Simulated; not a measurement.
# Rb on W(110): change of the work function

Wanted: Δφ(θ) for Rb/W(110), starting from the shortbridge site.

Method: plane-wave DFT, PBE, built-in PAW, in the first sound run; inputs show where later runs differ.

Most raw output is cut from this account.

## (1) Starting point

The cell holds 4 atoms: 4 W. Cell: a = 2.737 Å, b = 2.737 Å, c = 24.703 Å, α = 90.0°, β = 90.0°, γ = 70.5°. Vacuum lies along c.

## (2) The clean slab

The bare slab comes first, as the zero from which every change is counted. The two lowest layers are held at bulk places and the upper ones relax. The dipole correction removes the false field that a one-sided slab makes across the periodic vacuum, so each face gets a flat vacuum level of its own.

Input file input.yaml:

```yaml
crystal:
  lattice:
    - [2.2344574285, -1.58, 0.0]
    - [2.2344574285, 1.58, 0.0]
    - [0.0, 0.0, 24.7033722856]
  atoms:
    - { symbol: W, position: [0.0, 0.0, 0.3643227287] }
    - { symbol: W, position: [0.5, 0.5, 0.4547742429] }
    - { symbol: W, position: [0.0, 0.0, 0.5452257571] }
    - { symbol: W, position: [0.5, 0.5, 0.6356772713] }
kpoints:
  mp_grid: { grid: [12, 12, 1] }
hamiltonian:
  xc: pbe
scf:
  occupations: { method: fermi_dirac, width: 0.1 }
  convergence: { dr2_threshold: 1.0e-08 }
efield:
  axis: 3
  dipole_correction: true
  ramp_position: 0.97
  ramp_width: 0.06
relax:
  f_tol: 0.02
  max_steps: 60
  constraints: [{ sites: [0, 1] }]
output:
  write_potential: true
  write_density: true
  volumetric_format: npy
```

On the command line:

```bash
$ dft run input.yaml --threads 4 --pin off --max-ram 12288MiB --backend cpu --events-out ev --progress --plain --runs-dir out
```

It took 27 s on 4 threads of Arm Neoverse V1, shared host; peak memory 0.59 GiB; 1.8 min of CPU time.

The steps of the relaxation:

| step | energy less that of the first step (eV) | largest force component (eV/Å) |
| --- | --- | --- |
| 1 | 0.0000 | 0.6535 |
| 2 | 0.0440 | 1.3654 |
| 3 | -0.0126 | 0.0900 |
| 4 | -0.0130 | 0.0113 |

Relaxation step 2 was tried and not accepted.

The run keeps the 4 symmetry operations that it works with, so distortions that break them were not tested.

The atoms that moved most (Å):

| atom | dx | dy | dz | length |
| --- | --- | --- | --- | --- |
| W3 | 0.000 | 0.000 | 0.038 | 0.038 |

This step gave:

| Property | Result |
| --- | --- |
| energy at zero smearing | -41536.4168 eV |
| work function, upper face | 4.845 eV |
| work function, lower face | 4.899 eV |
| dipole along the normal | 0.002118 e·Å |
| step between the vacuum levels | -0.05428 eV |

Running mean over 2.234 Å of the planar mean; the ramp of the sawtooth is left out. The electron's electrostatic potential energy less the Fermi level by z:

z (Å), electron's electrostatic potential energy less the Fermi level (eV) and a bar from the least value:
```
      3.5        4.9 ##############################
      4.0        4.9 ##############################
      4.5        4.9 ##############################
      5.0        4.9 ##############################
      5.5        4.9 ##############################
      6.0        4.8 ##############################
      6.5        4.4 #############################
      7.0        3.3 ###########################
      7.5       -0.1 ######################
      8.0       -5.8 ############
      8.5      -10.5 ####
      9.0      -12.2 #
      9.5      -12.5 #
     10.0      -12.6 #
     10.5      -12.7 #
     11.0      -12.7 #
     11.5      -12.7 #
     12.0      -12.5 #
     12.5      -12.4 #
     13.0      -12.6 #
     13.5      -12.8 
     14.0      -13.0 
     14.5      -13.1 
     15.0      -12.9 
     15.5      -12.5 #
     16.0      -11.5 ###
     16.5       -8.0 #########
     17.0       -2.3 ##################
     17.5        2.2 ##########################
     18.0        4.1 #############################
     18.5        4.6 ##############################
     19.0        4.8 ##############################
     19.5        4.8 ##############################
     20.0        4.8 ##############################
     20.5        4.8 ##############################
     21.0        4.8 ##############################
     21.5        4.8 ##############################
```

The relaxation took 4 steps and lowered the energy by 0.013 eV; the largest force on the free atoms ends at 0.011 eV/Å.

The work function of the upper face is 4.84 eV.

## (3) The covered slab, k-mesh 4×4×1, coverage 0.111 ML

System of this step: RbW36 (Rb/W(110)). The cell holds 37 atoms: 36 W and 1 Rb. Cell: a = 8.210 Å, b = 8.210 Å, c = 28.469 Å, α = 90.0°, β = 90.0°, γ = 70.5°. Vacuum lies along c.

The clean slab as it ended is repeated in the plane and the adsorbate is set on one face; the cell's size fixes the coverage, and the k-mesh shrinks with it to keep the sampling density about even. Adsorbate and upper layers relax, since the dipole depends on the height.

Input file input.yaml:

```yaml
crystal:
  lattice:
    - [6.7033722855, -4.74, 0.0]
    - [6.7033722855, 4.74, 0.0]
    - [0.0, 0.0, 28.4693489613]
  atoms:
    - { symbol: W, position: [0.0, 0.0, 0.316129463] }
    - { symbol: W, position: [0.1666666667, 0.1666666667, 0.3946158883] }
    - { symbol: W, position: [0.0, 0.0, 0.4744327913] }
    - { symbol: W, position: [0.1666666667, 0.1666666667, 0.5514338105] }
    - { symbol: W, position: [0.0, 0.3333333333, 0.316129463] }
    - { symbol: W, position: [0.1666666667, 0.5, 0.3946158883] }
    - { symbol: W, position: [0.0, 0.3333333333, 0.4744327913] }
    - { symbol: W, position: [0.1666666667, 0.5, 0.5514338105] }
[... 25 atom lines left out ...]
    - { symbol: W, position: [0.8333333333, 0.8333333333, 0.3946158883] }
    - { symbol: W, position: [0.6666666667, 0.6666666667, 0.4744327913] }
    - { symbol: W, position: [0.8333333333, 0.8333333333, 0.5514338105] }
    - { symbol: Rb, position: [0.0, 0.1666666667, 0.683870537] }
kpoints:
  mp_grid: { grid: [4, 4, 1] }
hamiltonian:
  xc: pbe
scf:
  occupations: { method: fermi_dirac, width: 0.1 }
  convergence: { dr2_threshold: 1.0e-08 }
efield:
  axis: 3
  dipole_correction: true
  ramp_position: 0.97
  ramp_width: 0.06
relax:
  f_tol: 0.02
  max_steps: 60
  constraints:
    - { sites: [0, 1, 4, 5, 8, 9, 12, 13, 16, 17, 20, 21, 24, 25, 28, 29, 32, 33] }
output:
  bader: true
  write_potential: true
  write_density: true
  volumetric_format: npy
```

Run time: 30 min. Hardware: 4 threads; peak memory 10 GiB; 1.9 h of CPU time.

Step by step:

| step | energy less that of the first step (eV) | largest force component (eV/Å) |
| --- | --- | --- |
| 1 | 0.0000 | 0.6741 |
| 2 | -0.0496 | 0.5939 |
| 3 | -0.1719 | 0.3081 |
| 4 | -0.2000 | 0.0688 |
| 5 | -0.2003 | 0.0652 |
| 6 | -0.2018 | 0.0062 |

The run keeps the 2 symmetry operations that it works with, so distortions that break them were not tested.

The atoms that moved most (Å):

| atom | dx | dy | dz | length |
| --- | --- | --- | --- | --- |
| Rb37 | 0.000 | 0.000 | -0.490 | 0.490 |
| W36 | -0.001 | 0.002 | 0.017 | 0.017 |
| W8 | 0.001 | -0.002 | 0.017 | 0.017 |
| W16 | 0.000 | 0.000 | 0.017 | 0.017 |
| W4 | 0.005 | -0.002 | -0.015 | 0.016 |
| W28 | -0.005 | 0.002 | -0.015 | 0.016 |
| W12 | -0.001 | 0.005 | 0.009 | 0.010 |
| W32 | 0.001 | -0.005 | 0.009 | 0.010 |

The relaxed structure:

```xyz
37
Lattice="6.7034 -4.7400 0.0000 6.7034 4.7400 0.0000 0.0000 0.0000 28.4693" Properties=species:S:1:pos:R:3
W     0.0000    0.0000    9.0000
W     2.2345    0.0000   11.2345
W    -0.0032   -0.0033   13.4978
W     2.2396   -0.0018   15.6836
W     2.2345    1.5800    9.0000
W     4.4689    1.5800   11.2345
W     2.2376    1.5833   13.4978
W     4.4695    1.5779   15.7157
W     4.4689    3.1600    9.0000
W     6.7034    3.1600   11.2345
W     4.4689    3.1600   13.5081
W     6.7021    3.1654   15.7075
W     2.2345   -1.5800    9.0000
W     4.4689   -1.5800   11.2345
W     2.2357   -1.5836   13.5002
W     4.4689   -1.5800   15.7157
W     4.4689    0.0000    9.0000
W     6.7034    0.0000   11.2345
W     4.4708    0.0002   13.5051
W     6.7040   -0.0025   15.7071
W     6.7034    1.5800    9.0000
W     8.9378    1.5800   11.2345
W     6.7026    1.5793   13.5052
W     8.9372    1.5825   15.7071
W     4.4689   -3.1600    9.0000
W     6.7034   -3.1600   11.2345
W     4.4671   -3.1602   13.5051
W     6.6982   -3.1582   15.6836
W     6.7034   -1.5800    9.0000
W     8.9378   -1.5800   11.2345
W     6.7022   -1.5764   13.5002
W     8.9391   -1.5854   15.7075
W     8.9378    0.0000    9.0000
W    11.1723    0.0000   11.2345
W     8.9386    0.0007   13.5052
W    11.1717    0.0021   15.7157
Rb    1.1172    0.7900   18.9798
```

Numbers from this step:

```
energy at zero smearing        : -377096.4408 eV
work function, upper face      : 1.976 eV
work function, lower face      : 4.888 eV
dipole along the normal        : 1.022 e·Å
step between the vacuum levels : -2.911 eV
```

Running mean over 2.234 Å of the planar mean; the ramp of the sawtooth is left out. Table of electron's electrostatic potential energy less the Fermi level by z:

| z (Å) | electron's electrostatic potential energy less the Fermi level (eV) |
| --- | --- |
| 3.5 | 4.89 |
| 4.0 | 4.89 |
| 4.5 | 4.88 |
| 5.0 | 4.88 |
| 5.5 | 4.85 |
| 6.0 | 4.74 |
| 6.5 | 4.40 |
| 7.0 | 3.27 |
| 7.5 | -0.145 |
| 8.0 | -5.76 |
| 8.5 | -10.5 |
| 9.0 | -12.2 |
| 9.5 | -12.5 |
| 10.0 | -12.6 |
| 10.5 | -12.7 |
| 11.0 | -12.7 |
| 11.5 | -12.7 |
| 12.0 | -12.5 |
| 12.5 | -12.4 |
| 13.0 | -12.6 |
| 13.5 | -12.7 |
| 14.0 | -12.9 |
| 14.5 | -13.0 |
| 15.0 | -12.8 |
| 15.5 | -12.4 |
| 16.0 | -11.5 |
| 16.5 | -8.07 |
| 17.0 | -2.67 |
| 17.5 | 1.25 |
| 18.0 | 1.88 |
| 18.5 | 1.40 |
| 19.0 | 0.979 |
| 19.5 | 0.796 |
| 20.0 | 1.12 |
| 20.5 | 1.68 |
| 21.0 | 1.91 |
| 21.5 | 1.96 |
| 22.0 | 1.97 |
| 22.5 | 1.97 |
| 23.0 | 1.97 |
| 23.5 | 1.98 |
| 24.0 | 1.98 |
| 24.5 | 1.98 |
| 25.0 | 1.98 |

The relaxation took 6 steps and lowered the energy by 0.20 eV; the largest force on the free atoms ends at 0.0062 eV/Å.

The covered face has 1.98 eV, -2.87 eV against the clean one; the bare back face has moved by -0.01 eV, a measure of how thin the slab is.

## (4) The covered slab, k-mesh 6×6×1, coverage 0.25 ML

System of this step: RbW16 (Rb/W(110)). The cell holds 17 atoms: 16 W and 1 Rb. Its edges and angles: a = 5.473 Å, b = 5.473 Å, c = 28.469 Å, α = 90.0°, β = 90.0°, γ = 70.5°. Vacuum lies along c.

Another coverage, to see how the dipoles act on each other as their distance changes.

Input file input.yaml:

```yaml
crystal:
  lattice:
    - [4.468914857, -3.16, 0.0]
    - [4.468914857, 3.16, 0.0]
    - [0.0, 0.0, 28.4693489613]
  atoms:
    - { symbol: W, position: [0.0, 0.0, 0.316129463] }
    - { symbol: W, position: [0.25, 0.25, 0.3946158883] }
    - { symbol: W, position: [0.0, 0.0, 0.4744327913] }
    - { symbol: W, position: [0.25, 0.25, 0.5514338105] }
    - { symbol: W, position: [0.0, 0.5, 0.316129463] }
    - { symbol: W, position: [0.25, 0.75, 0.3946158883] }
    - { symbol: W, position: [0.0, 0.5, 0.4744327913] }
    - { symbol: W, position: [0.25, 0.75, 0.5514338105] }
    - { symbol: W, position: [0.5, 0.0, 0.316129463] }
    - { symbol: W, position: [0.75, 0.25, 0.3946158883] }
    - { symbol: W, position: [0.5, 0.0, 0.4744327913] }
    - { symbol: W, position: [0.75, 0.25, 0.5514338105] }
    - { symbol: W, position: [0.5, 0.5, 0.316129463] }
    - { symbol: W, position: [0.75, 0.75, 0.3946158883] }
    - { symbol: W, position: [0.5, 0.5, 0.4744327913] }
    - { symbol: W, position: [0.75, 0.75, 0.5514338105] }
    - { symbol: Rb, position: [0.0, 0.25, 0.683870537] }
kpoints:
  mp_grid: { grid: [6, 6, 1] }
hamiltonian:
  xc: pbe
scf:
  occupations: { method: fermi_dirac, width: 0.1 }
  convergence: { dr2_threshold: 1.0e-08 }
efield:
  axis: 3
  dipole_correction: true
  ramp_position: 0.97
  ramp_width: 0.06
relax:
  f_tol: 0.02
  max_steps: 60
  constraints: [{ sites: [0, 1, 4, 5, 8, 9, 12, 13] }]
output:
  bader: true
  dos: { projected: true, e_range: [-8, 4] }
  write_potential: true
  write_density: true
  volumetric_format: npy
  elf: true
```

The job ended after 7.6 min (4 threads; peak memory 3.6 GiB; 30 min of CPU time).

Relaxation path:

| step | energy less that of the first step (eV) | largest force component (eV/Å) |
| --- | --- | --- |
| 1 | 0.0000 | 0.4957 |
| 2 | -0.0284 | 0.4785 |
| 3 | -0.1241 | 0.3149 |
| 4 | -0.1638 | 0.0538 |
| 5 | -0.1662 | 0.0098 |

The run keeps the 2 symmetry operations that it works with, so distortions that break them were not tested.

The atoms that moved most (Å):

| atom | dx | dy | dz | length |
| --- | --- | --- | --- | --- |
| Rb17 | 0.000 | 0.000 | -0.507 | 0.507 |
| W16 | 0.003 | 0.003 | 0.026 | 0.026 |
| W8 | -0.003 | -0.003 | 0.026 | 0.026 |
| W4 | 0.001 | -0.006 | -0.009 | 0.011 |
| W12 | -0.001 | 0.006 | -0.009 | 0.011 |
| W15 | 0.003 | 0.003 | -0.007 | 0.009 |
| W11 | -0.003 | -0.003 | -0.007 | 0.009 |
| W7 | 0.003 | 0.002 | -0.006 | 0.007 |

This step gave:

```
energy at zero smearing        : -169414.0062 eV
work function, upper face      : 1.675 eV
work function, lower face      : 4.905 eV
dipole along the normal        : 0.5041 e·Å
step between the vacuum levels : -3.230 eV
```

Running mean over 2.234 Å of the planar mean; the ramp of the sawtooth is left out. Table of electron's electrostatic potential energy less the Fermi level by z:

| z (Å) | electron's electrostatic potential energy less the Fermi level (eV) |
| --- | --- |
| 4 | 4.90 |
| 5 | 4.89 |
| 6 | 4.76 |
| 7 | 3.28 |
| 8 | -5.76 |
| 9 | -12.2 |
| 10 | -12.6 |
| 11 | -12.7 |
| 12 | -12.5 |
| 13 | -12.6 |
| 14 | -12.8 |
| 15 | -12.7 |
| 16 | -11.5 |
| 17 | -3.04 |
| 18 | -0.275 |
| 19 | -2.27 |
| 20 | -1.16 |
| 21 | 1.10 |
| 22 | 1.49 |
| 23 | 1.62 |
| 24 | 1.66 |
| 25 | 1.67 |

The density of states has structure finer than the step of the table below, so its rows give means over 0.2 eV, whole bins alone (the curve runs from -8 to 1.8 eV). Peaks (eV: height): -4.57: 26.7, -3.13: 43.3, -2.95: 27.8, -2.74: 27.5, -2.59: 26.9, -2.02: 32.7, -1.65: 26.8.

The density of states by energy, zero at the Fermi level; means over each step:

| energy (eV) | density of states (states/eV a cell) |
| --- | --- |
| -7.8 | 0.928 |
| -7.6 | 1.28 |
| -7.4 | 2.31 |
| -7.2 | 1.91 |
| -7.0 | 2.26 |
| -6.8 | 2.40 |
| -6.6 | 1.55 |
| -6.4 | 2.36 |
| -6.2 | 4.78 |
| -6.0 | 5.48 |
| -5.8 | 10.5 |
| -5.6 | 9.25 |
| -5.4 | 9.78 |
| -5.2 | 11.1 |
| -5.0 | 11.6 |
| -4.8 | 12.3 |
| -4.6 | 20.5 |
| -4.4 | 17.2 |
| -4.2 | 11.2 |
| -4.0 | 12.9 |
| -3.8 | 9.43 |
| -3.6 | 7.53 |
| -3.4 | 12.4 |
| -3.2 | 25.7 |
| -3.0 | 21.4 |
| -2.8 | 22.7 |
| -2.6 | 22.2 |
| -2.4 | 18.9 |
| -2.2 | 19.5 |
| -2.0 | 23.5 |
| -1.8 | 21.2 |
| -1.6 | 23.0 |
| -1.4 | 20.3 |
| -1.2 | 13.3 |
| -1.0 | 14.8 |
| -0.8 | 10.5 |
| -0.6 | 11.8 |
| -0.4 | 13.0 |
| -0.2 | 9.95 |
| 0.0 | 14.0 |
| 0.2 | 13.1 |
| 0.4 | 15.1 |
| 0.6 | 15.3 |
| 0.8 | 13.7 |
| 1.0 | 18.6 |
| 1.2 | 20.4 |
| 1.4 | 20.4 |
| 1.6 | 21.6 |

Projected DOS per atom over height of the atomic layer and energy from the Fermi level. Layers: W4 W4 W4 W4 Rb from below.

Ten even steps from '_' (0.00 states/eV) to '@' (1.70 states/eV), each cell a mean:
```
**####**..
**++++**::
++----++--
++::::++--
==::::++..
++::::++..
##::::**..
@@++++@@..
%%****@@..
##****%%__
##%%%%##__
==%%%%==__
--------__
========__
++####++__
::++++::__
::====::__
..::::..__
__....____
__________
__________
__________
```
Columns: height of the atomic layer (Å) from 9 to 19.0 (not evenly spaced); rows upwards: energy from the Fermi level (eV) from -7.96 to 1.75.

Valence density in the ca plane at fractional y = 0.249, with atoms of W and Rb within 0.2 Å of it. It is the smooth field of the valence electrons, not physical close to the nuclei.

Ten even steps from '0' (0.0 e/Å³) to '9' (4.9 e/Å³), each cell a mean:
```
00000110000000000110000013333100000000000000
00002442000000002442000002332000000000000000
00016995100000015996100000110000000000000000
00028997200000027998200000000000000000000000
00016995100000015996100000000000000000000000
00002442000000002442000000000000000000000000
00000110000000000110000000000000000000000000
00000000000000000000000000000000000000000000
00001221000000001221000000000000000000000000
00014873100000013784100000000000000000000000
00027997100000016998200000000000000000000000
00027997100000016998200000000000000000000000
00014773100000013774100001221000000000000000
00001221000000001221000013443100000000000000
00000000000000000000000013333100000000000000
```
Columns run along c (16.0 Å, from fractional 0.33 to 0.89 of the cell), rows up along a (5.5 Å). Atoms in or near the plane, at fractional coordinates: W at (0.39, 0.25), W at (0.55, 0.25), W at (0.39, 0.75), W at (0.55, 0.75), Rb at (0.67, 0.00).

ELF in the ca plane at fractional y = 0.249, with atoms of W and Rb within 0.2 Å of it. It is the smooth field of the valence electrons, not physical close to the nuclei.

Ten even steps from '0' (0.01) to '9' (0.86), each cell a mean:
```
44543333454444543333441289549972000111100000
34424763244334433674221169999851000111100000
44337667344435436667411027998620000111100000
45347237435445447328511002443200001111000000
44337666345435436667311100000000001111000000
34424663244334433664222210000000011110000000
44543333454444543333444321000000111110000000
44544344554444554344555432100001111110000000
34433442344334533453233321000000011110000000
34436775244334435776212100000000001111000000
45347347435445447438511100221000001111000000
45347347335445437438411014776410000111000000
44435775244334435776211049999741000111100000
44433442354334533443331289779962000111100000
44544344554444554345541298228972000111100000
```
Columns run along c (16.0 Å, from fractional 0.33 to 0.89 of the cell), rows up along a (5.5 Å). Atoms in or near the plane, at fractional coordinates: W at (0.39, 0.25), W at (0.55, 0.25), W at (0.39, 0.75), W at (0.55, 0.75), Rb at (0.67, 0.00).

Electrostatic potential energy in the ca plane at fractional y = 0.249, with atoms of W and Rb within 0.2 Å of it. With pseudopotentials it is smooth inside the atoms' cores, unlike the true potential.

Values in eV, 8 rows by 16 columns, each cell a mean:
```
  4  -6 -13   4   2   2 -14   1   3 -44 -26   5   7   8   8   8
  4 -33 -49   0   5  -9 -56 -17   6  -2   1   6   8   8   8   8
  4 -26 -42   2   4  -6 -48 -13   8   7   6   7   8   8   8   8
  4   0  -4   5   2   4  -5   4   8   8   8   8   8   8   8   8
  4  -6 -13   4   2   2 -15   1   8   8   7   8   8   8   8   8
  4 -33 -49   0   5  -9 -56 -17   7   6   6   7   8   8   8   8
  4 -26 -42   2   4  -5 -47 -13   5 -11  -4   6   8   8   8   8
  4   0  -4   5   2   4  -4   4   2 -52 -33   5   7   8   8   8
```
Columns run along c (16.0 Å, from fractional 0.33 to 0.89 of the cell; values clipped at the 3rd and 97th percentile), rows up along a (5.5 Å). Atoms in or near the plane, at fractional coordinates: W at (0.39, 0.25), W at (0.55, 0.25), W at (0.39, 0.75), W at (0.55, 0.75), Rb at (0.67, 0.00).

The relaxation took 5 steps and lowered the energy by 0.17 eV; the largest force on the free atoms ends at 0.0098 eV/Å.

By hand: a sheet of dipoles makes a step −p/(ε₀A) in the electron's potential. With e/ε₀ = 180.95 V·Å, p = 0.5041 e·Å and A = 28.24 Å², that is −180.95 × (0.5041) / 28.24 = -3.230 eV, and the two vacuum levels of the run differ by -3.230 eV.

The covered face has 1.67 eV, -3.17 eV against the clean one; the bare back face has moved by +0.01 eV, a measure of how thin the slab is.

## (5) Work function against coverage

This step: plane-wave DFT, PBE, built-in PAW; work function against coverage.

The runs are now put side by side.

This step gave:

| Property | Result |
| --- | --- |
| work function of the clean face | 4.845 eV |
| largest change of the work function | -3.170 eV |

Table of work function of the covered face by coverage:

| coverage (adsorbates/nm²) | work function of the covered face (eV) |
| --- | --- |
| 0.00 | 4.84 |
| 1.57 | 1.98 |
| 3.54 | 1.67 |

The dipole per adsorbate comes from the change of the cell's dipole. Coverage, by row:

| coverage (1/nm²) | coverage (ML) | work function (eV) | change (eV) | dipole per adsorbate, positive end outwards (debye) | mean height of the added atoms over the highest substrate atom (Å) |
| --- | --- | --- | --- | --- | --- |
| 1.573 | 0.1111 | 1.976 | -2.869 | 4.82 | 3.264 |
| 3.541 | 0.25 | 1.675 | -3.17 | 2.381 | 3.237 |

[end of part 1 of 2]

[Logs are printed without paths, hosts, clocks, repeated set-up lines and the standing remarks that a program may print on its own settings, such as how far it seeks lower states.]

[Hosts, paths, dates, database ids (printed as entryN), source tags and the programs' standing remarks are cut or masked in the printed files.]

[Maps of the electrostatic potential energy from the program leave out the sawtooth potential of an applied field or a dipole correction, so their vacuum need not be flat; planar profiles and work functions include it.]

[The density of states shown here was stored with 400 of the rows of the run's finer table, so its peaks can read low, often by over a quarter, or be missed, and its means over a window can be off by a tenth or more.]
